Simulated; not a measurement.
## LiI (001) on TiC(001): work function and capacitance: cost of one run

Plane-wave DFT, PBEsol-D3(BJ), built-in PAW. The cell holds 26 atoms.

File input.yaml:

```yaml
crystal:
  lattice:
    - [4.24971175, 0.0, 0.0]
    - [0.0, 4.24971175, 0.0]
    - [0.0, 0.0, 39.752482049]
  atoms:
    - { symbol: Ti, position: [0.0, 0.5, 0.2264009575] }
    - { symbol: Ti, position: [0.5, 0.0, 0.2264009575] }
    - { symbol: C, position: [0.0, 0.0, 0.2264009575] }
[... 17 atom lines left out ...]
    - { symbol: Li, position: [0.5, 0.5, 0.6096889011] }
    - { symbol: I, position: [0.0, 0.0, 0.610279971] }
    - { symbol: Li, position: [0.0, 0.0, 0.6833934933] }
    - { symbol: I, position: [0.5, 0.5, 0.6806366282] }
    - { symbol: Li, position: [0.5, 0.5, 0.7494079107] }
    - { symbol: I, position: [0.0, 0.0, 0.7553600865] }
kpoints:
  mp_grid: { grid: [8, 8, 1] }
hamiltonian:
  xc: pbesol
  dispersion: d3bj
scf:
  occupations: { method: fermi_dirac, width: 0.1 }
  convergence: { dr2_threshold: 1.0e-10 }
efield:
  axis: 3
  dipole_correction: true
  ramp_position: 0.97
  ramp_width: 0.06
  amplitude: -0.1
output:
  write_potential: true
  write_density: true
  volumetric_format: npy
```

Run with:

```bash
$ dft run input.yaml --threads 4 --pin off --max-ram 12288MiB --backend cpu --events-out ev --progress --plain --runs-dir out
```

The cutoff in use is 420 eV. For reference, a run of the same kind (22 atoms, 15 k-points, 116 bands and 11,865 plane waves; 21 SCF cycles) took 1.7 min and 2.3 GiB on the same hardware.

What time and memory should one allow on 4 threads of Arm Neoverse V1, shared host?

A cutoff of 420 eV is a sphere of radius 10.5 Å⁻¹, so a cell of 718 Å³ holds about V·G³/6π² = 14,031 plane waves. At two electrons a band, the 228 electrons need 114 bands, and 26 more are carried. Symmetry cuts the 8×8×1 mesh from 64 to 15 points. The run has 15 k-points, 140 bands and 13,981 plane waves. Taking the work of a cycle as k-points × spins × bands × plane waves, that is 1.4 times the reference, or 2.4 min at the reference's 21 cycles. The run needed 23 SCF cycles, which makes it about 2.7 min. One copy of the wavefunctions takes 0.44 GiB at 16 bytes a coefficient, against 0.31 GiB in the reference; grids, projectors and work arrays come on top. Measured: about 3 min, with a peak of 3 GiB. The estimate holds within 25 %.

[Logs are printed without paths, hosts, clocks, repeated set-up lines and the standing remarks that a program may print on its own settings, such as how far it seeks lower states.]

[Hosts, paths, dates, database ids (printed as entryN), source tags and the programs' standing remarks are cut or masked in the printed files.]

[Maps of the electrostatic potential energy from the program leave out the sawtooth potential of an applied field or a dipole correction, so their vacuum need not be flat; planar profiles and work functions include it.]
